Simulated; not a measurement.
# One crystal, many levels of theory: SiGeH2 (chair-type functionalised monolayer)

What gap does each level of theory give for SiGeH2 (chair-type functionalised monolayer), and in what time?

Program: an electronic-structure code. Level of theory: density functionals, hybrids and G0W0, plane waves, PAW. Results are calculated unless marked as measured.

Report form: the programs' logs are mostly left out.

In doubt: masses and optical values from hybrid runs of this build are listed as unsure, which bears on the screening that GW takes from such a start.

**1. Starting point**

The cell holds 4 atoms: 1 Si, 1 Ge and 2 H. Cell: a = 3.973 Å, b = 3.973 Å, c = 30.700 Å, α = 90.0°, β = 90.0°, γ = 120.0°. Vacuum lies along c.

The structure was relaxed with PBE. The runs that relaxed it are not among those shown. The Coulomb interaction is cut off across the vacuum.

The logs state that the PAW files were generated under PBE.

**2. PBE on the 6×6×1 mesh**

Levels along a band path and on the mesh show where this functional puts the band edges.

This step: DFT, PBE, plane waves, PAW; PAW set soft_1.

File input.yaml:

```yaml
crystal:
  lattice:
    - [3.9728191049, 0.0, 0.0]
    - [-1.9864095525, 3.4405622695, 0.0]
    - [0.0, 0.0, 30.7]
  atoms:
    - { symbol: Si, position: [0.3333333333, 0.6666666667, 0.5125844937] }
    - { symbol: Ge, position: [0.6666666667, 0.3333333333, 0.4890252892] }
    - { symbol: H, position: [0.3333333333, 0.6666666667, 0.5614593608] }
    - { symbol: H, position: [0.6666666667, 0.3333333333, 0.4385406392] }
  periodic: [true, true, false]
kpoints:
  mp_grid: { grid: [6, 6, 1] }
  band_path:
    path:
      - [0, 0, 0]
      - [0.5, 0, 0]
      - [0.3333333333333, 0.3333333333333, 0]
      - [0, 0, 0]
    npoints: 10
hamiltonian:
  xc: pbe
  pseudopotentials: { kind: paw, paw: { folder: soft_1 } }
scf:
  occupations: { method: fermi_dirac, width: 0.02 }
  n_extra_bands: 5
output:
  eigenvalues: true
  write_density: true
  write_potential: true
  elf: true
  volumetric_format: npy
```

Started as:

```sh
dft run input.yaml --threads 4 --pin off --max-ram 17510MiB --backend cpu --events-out ev --progress --plain --runs-dir out
```

The job ended after 1.5 s (4 threads of AMD EPYC 9R45, shared host; peak memory 0.61 GiB).

This step gave:

```yaml
filled_bands: 10
gap: 1.795 eV
valence_top_at: Γ
conduction_bottom_at: Γ
least_direct_gap: 1.795 eV
cell_height: 30.7 Å
thickness_between_outer_atoms: 3.774 Å
ionisation_potential_top_face: 5.035 eV
electron_affinity_top_face: 3.240 eV
```

Over mesh and path the gap is 1.795 eV, direct, at k = Γ. The program's warnings for this run: xc potential rough in thin density.

**3. PBE+SOC on the 6×6×1 mesh**

This run has two-component orbitals with spin-orbit coupling.

This step: DFT, PBE with spin-orbit coupling, plane waves, PAW; PAW set soft_1.

input.yaml, the sections that differ from step 2:

```yaml
hamiltonian:
  xc: pbe
  pseudopotentials: { kind: paw_fr, paw: { folder: soft_1 } }
scf:
  occupations: { method: fixed }
  n_extra_bands: 10
magnetization:
  noncollinear: true
  spin_orbit: true
output:
  eigenvalues: true
# crystal, kpoints: as in step 2
```

Wall time 7.2 s (4 threads); peak memory 1.3 GiB; 27 s of CPU time.

Numbers from this step:

* filled bands: 20
* gap: 1.740 eV
* valence top at: Γ
* conduction bottom at: Γ
* least direct gap: 1.740 eV
* cell height: 30.7 Å
* thickness between outer atoms: 3.774 Å
* ionisation potential (top face): 4.980 eV
* electron affinity (top face): 3.240 eV

Over mesh and path the gap is 1.740 eV, direct, at k = Γ. PBE+SOC against PBE: 1.740 − 1.795 = −0.055 eV, with the same mesh, set of files (read in its fully relativistic form for the spin-orbit run) and cutoff, and both edges at the same k points.

**4. HSE06 on the 3×3×1 mesh**

HSE06 mixes in a quarter of exact exchange at short range.

This step: DFT, HSE06, plane waves, PAW; PAW set soft_1.

input.yaml, the sections that differ from step 3:

```yaml
kpoints:
  mp_grid: { grid: [3, 3, 1] }
  band_path:
    path: [[0.0, 0.0, 0.0], [0.5, 0.0, 0.0], [0.3333333333, 0.3333333333, 0.0]]
    npoints: 1
hamiltonian:
  xc: hse06
  pseudopotentials: { kind: paw, paw: { folder: soft_1 } }
scf:
  occupations: { method: fixed }
  n_extra_bands: 5
  convergence: { dr2_threshold: 1.0e-10 }
# crystal, output: as in step 3
# magnetization: removed
```

Elapsed: 7.1 s, on 4 threads; peak memory 1 GiB; 23 s of CPU time.

This step gave:

* gap: 2.679 eV
* valence top at: Γ
* conduction bottom at: Γ
* least direct gap: 2.679 eV
* ionisation potential (top face): 5.453 eV
* electron affinity (top face): 2.774 eV
* exact-exchange fraction: 0.25

Over mesh and listed points the gap is 2.679 eV, direct, at k = Γ. HSE06 against PBE: 2.679 − 1.795 = +0.884 eV. The runs also differ in mesh (6×6×1 and 3×3×1), so how much of this comes from the functional alone is not known.

**5. PBE0 on the 3×3×1 mesh**

PBE0 mixes in a quarter of exact exchange at all distances.

This step: DFT, PBE0, plane waves, PAW; PAW set soft_1.

input.yaml: that of step 4 with these lines changed.

```diff
@@ -17,3 +17,3 @@
 hamiltonian:
-  xc: hse06
+  xc: pbe0
   pseudopotentials: { kind: paw, paw: { folder: soft_1 } }
@@ -22,3 +22,2 @@
   n_extra_bands: 5
-  convergence: { dr2_threshold: 1.0e-10 }
 output:
```

The job ended after 7 s (4 threads; peak memory 1 GiB).

Numbers from this step:

| Property | Result |
| --- | --- |
| gap | 3.403 eV |
| valence top at | Γ |
| conduction bottom at | Γ |
| least direct gap | 3.403 eV |
| ionisation potential (top face) | 5.822 eV |
| electron affinity (top face) | 2.419 eV |
| exact-exchange fraction | 0.25 |

Over mesh and listed points the gap is 3.403 eV, direct, at k = Γ. PBE0 against HSE06: 3.403 − 2.679 = +0.724 eV, with the same mesh, files and cutoff, and both edges at the same k points.

**6. G0W0@PBE, 6×6×1 mesh, 813 empty bands, screening to 90 eV, PAW set soft_1 files**

G0W0 replaces the xc potential by a self-energy built once from the orbitals of the start. Levels are corrected in the window of bands that the input names, at points of the mesh.

This step: G0W0 on PBE, plane waves, PAW; PAW set soft_1.

input.yaml: that of step 5 with these lines changed.

```diff
@@ -12,8 +12,5 @@
 kpoints:
-  mp_grid: { grid: [3, 3, 1] }
-  band_path:
-    path: [[0.0, 0.0, 0.0], [0.5, 0.0, 0.0], [0.3333333333, 0.3333333333, 0.0]]
-    npoints: 1
+  mp_grid: { grid: [6, 6, 1] }
 hamiltonian:
-  xc: pbe0
+  xc: pbe
   pseudopotentials: { kind: paw, paw: { folder: soft_1 } }
@@ -21,4 +18,8 @@
   occupations: { method: fixed }
-  n_extra_bands: 5
-output:
-  eigenvalues: true
+  convergence: { dr2_threshold: 1.0e-10 }
+gw:
+  n_empty_bands: 813
+  ecut_chi: 90.0
+  qp_bands: [v2, c2]
+  qp_kpoints: band_edges
+  screening: { model: contour_deformation }
```

It took 3.6 min on 4 threads; peak memory 11 GiB.

This step gave:

```
bands summed                                    : 823
plane waves in the screening matrix             : 785
G0W0 gap over the corrected points              : 3.147 eV
k of the valence top                            : 0, 0, 0
k of the conduction bottom                      : 0, 0, 0
starting gap on the mesh                        : 1.795 eV
Z at the valence top                            : 0.7332
Z at the conduction bottom                      : 0.7419
least direct G0W0 gap over the corrected points : 3.147 eV
```

Over 5 of 7 irreducible mesh points the G0W0 gap is 3.147 eV, direct, at k = Γ. The PBE gap of this run on the mesh is 1.795 eV. The two states that bound the G0W0 gap lie that far apart at the start, so the correction of the gap is 3.147 − 1.795 = +1.352 eV.

**7. G0W0@HSE06, 6×6×1 mesh, 378 empty bands, screening to 54 eV, PAW set soft_1 files**

This step: G0W0 on HSE06, plane waves, PAW; PAW set soft_1.

input.yaml: that of step 6 with these lines changed.

```diff
@@ -14,3 +14,3 @@
 hamiltonian:
-  xc: pbe
+  xc: hse06
   pseudopotentials: { kind: paw, paw: { folder: soft_1 } }
@@ -18,6 +18,5 @@
   occupations: { method: fixed }
-  convergence: { dr2_threshold: 1.0e-10 }
 gw:
-  n_empty_bands: 813
-  ecut_chi: 90.0
+  n_empty_bands: 378
+  ecut_chi: 54.0
   qp_bands: [v2, c2]
```

Wall time 2.6 min (4 threads); peak memory 2.8 GiB.

This step gave:

```yaml
bands_summed: 388
plane_waves_in_the_screening_matrix: 403
g0w0_gap_over_the_corrected_points: 3.658 eV
k_of_the_valence_top: 0, 0, 0
k_of_the_conduction_bottom: 0, 0, 0
starting_gap_on_the_mesh: 2.561 eV
z_at_the_valence_top: 0.7794
z_at_the_conduction_bottom: 0.7866
least_direct_g0w0_gap_over_the_corrected_points: 3.658 eV
```

Over 5 of 7 irreducible mesh points the G0W0 gap is 3.658 eV, direct, at k = Γ. The HSE06 gap of this run on the mesh is 2.561 eV. The two states that bound the G0W0 gap lie that far apart at the start, so the correction of the gap is 3.658 − 2.561 = +1.097 eV. G0W0@HSE06 against G0W0@PBE with 388 bands (a further run, in the table below): 3.658 − 3.095 = +0.563 eV, with the same mesh, files and cutoffs, and both edges at the same k points.

**8. All levels together**

Each gap is the least one over the points named; times are wall times on shared hosts, not benchmarks. A G0W0 time includes the run's own self-consistent start. Runs with listed points see these and the mesh alone, so an edge that moves elsewhere is missed. Rows marked * are further runs, not shown as steps, whose inputs differ from the G0W0 step on the same start in the columns given; solver thresholds can differ too.

| level | mesh | files, cutoff | bands summed, screening | points | gap (eV) | valence top | conduction bottom | least direct gap (eV) | time |
| --- | --- | --- | --- | --- | --- | --- | --- | --- | --- |
| PBE | 6×6×1 | soft_1 PAW, 420 eV | - | mesh and path | 1.795 | Γ | Γ | 1.795 | 1.5 s |
| PBE+SOC | 6×6×1 | soft_1 PAW, 420 eV | - | mesh and path | 1.740 | Γ | Γ | 1.740 | 7.2 s |
| HSE06 | 3×3×1 | soft_1 PAW, 420 eV | - | mesh and listed points | 2.679 | Γ | Γ | 2.679 | 7.1 s |
| PBE0 | 3×3×1 | soft_1 PAW, 420 eV | - | mesh and listed points | 3.403 | Γ | Γ | 3.403 | 7 s |
| G0W0@PBE* | 6×6×1 | soft_1 PAW, 420 eV | 143, 27 eV | 5 of 7 irreducible mesh points | 2.942 | Γ | Γ | 2.942 | 10 s |
| G0W0@PBE* | 6×6×1 | soft_1 PAW, 420 eV | 388, 54 eV | 5 of 7 irreducible mesh points | 3.095 | Γ | Γ | 3.095 | 47 s |
| G0W0@PBE | 6×6×1 | soft_1 PAW, 420 eV | 823, 90 eV | 5 of 7 irreducible mesh points | 3.147 | Γ | Γ | 3.147 | 3.6 min |
| G0W0@PBE* | 6×6×1 | soft_1 PAW, 420 eV | 1504, 135 eV | 5 of 7 irreducible mesh points | 3.147 | Γ | Γ | 3.147 | 16 min |
| G0W0@PBE* | 3×3×1 | soft_1 PAW, 420 eV | 388, 54 eV | 2 of 3 irreducible mesh points | 2.707 | Γ | Γ | 2.707 | 13 s |
| G0W0@HSE06 | 6×6×1 | soft_1 PAW, 420 eV | 388, 54 eV | 5 of 7 irreducible mesh points | 3.658 | Γ | Γ | 3.658 | 2.6 min |

**9. Summary of results**

| Item | Value |
| --- | --- |
| PBE, over mesh and path | 1.795 eV |
| PBE+SOC, over mesh and path | 1.740 eV |
| HSE06, over mesh and listed points | 2.679 eV |
| PBE0, over mesh and listed points | 3.403 eV |
| G0W0@PBE (823 bands, 6×6×1), over 5 of 7 irreducible mesh points | 3.147 eV |
| G0W0@HSE06, over 5 of 7 irreducible mesh points | 3.658 eV |
| known limits | finite bands, screening cutoff and k mesh; no spin-orbit coupling in G0W0; screening cutoff under 40 eV in some runs; crude mesh |

**Reading.** The rows run from 1.740 eV (PBE+SOC) to 3.658 eV (G0W0@HSE06). They differ in mesh, bands and screening cutoff of G0W0 and the points over which the gap was sought as well as in level, so only pairs that share these are like for like. PBE+SOC against PBE: 1.740 − 1.795 = −0.055 eV, with the same mesh, set of files (read in its fully relativistic form for the spin-orbit run) and cutoff, and both edges at the same k points. PBE0 against HSE06: 3.403 − 2.679 = +0.724 eV, with the same mesh, files and cutoff, and both edges at the same k points. G0W0@HSE06 against G0W0@PBE with 388 bands: 3.658 − 3.095 = +0.563 eV, with the same mesh, files and cutoffs, and both edges at the same k points. G0W0@PBE (823 bands, 6×6×1) moves the gap of its own start on the mesh by 3.147 − 1.795 = +1.352 eV, between the same two levels. Both edges that PBE shows over mesh and path lie at k points where levels were corrected. Levels at other points were not corrected, so a lower G0W0 gap elsewhere in the zone is not ruled out. G0W0@HSE06 moves the gap of its own start on the mesh by 3.658 − 2.561 = +1.097 eV, between the same two levels. Both edges that HSE06 shows over mesh and listed points lie at k points where levels were corrected. Levels at other points were not corrected, so a lower G0W0 gap elsewhere in the zone is not ruled out. What spin-orbit coupling does to the G0W0 levels was not computed, so no sum with the G0W0 gap is formed. For G0W0@PBE: from 143 bands and 27 eV to 1504 bands and 135 eV the gap moves by 3.147 − 2.942 = +0.205 eV (rung by rung 2.942, 3.095, 3.147, 3.147 eV); bands and screening cutoff rise together, so their parts are not told apart. A line in one over the bands through the two highest rungs gives 3.147 + (3.147 − 3.147) × 823 / (1504 − 823) = 3.147 eV, and through the pair below 3.147 + (3.147 − 3.095) × 388 / (823 − 388) = 3.193 eV. The two differ by 0.046 eV, not under the 0.030 eV asked, so the law does not hold well over these rungs and the limit is not known. The other G0W0 rows are shown at one basis each (388 bands), so their distance from the limit is not known here. With the 3×3×1 mesh in place of the 6×6×1 mesh and all else as in the G0W0@PBE row with 388 bands, the gap differs by 2.707 − 3.095 = −0.388 eV, and that of the start by 1.771 − 1.795 = −0.024 eV. The G0W0 runs are scalar-relativistic. G0W0 is shown with one set of atomic data (soft_1 PAW), so the error from the files is not known here. A screening cutoff under 40 eV is crude: G0W0@PBE with 143 bands at 27 eV. The 3×3×1 mesh is crude for this cell: the images of its supercell lie only 12 Å apart.

[Paths, hosts, dates, memory and timing lines, banners, echoed tables and standing remarks are left out of the program output.]

[Logs are printed without paths, hosts, clocks, repeated set-up lines and the standing remarks that a program may print on its own settings, such as how far it seeks lower states.]

[Runs of the session that timed out or met a known fault of the program may be left out.]

[Cells called generated may have been cut or substituted from an entry of the Crystallography Open Database or the Materials Project.]

[Hosts, paths, dates, database ids (printed as entryN), source tags and the programs' standing remarks are cut or masked in the printed files.]
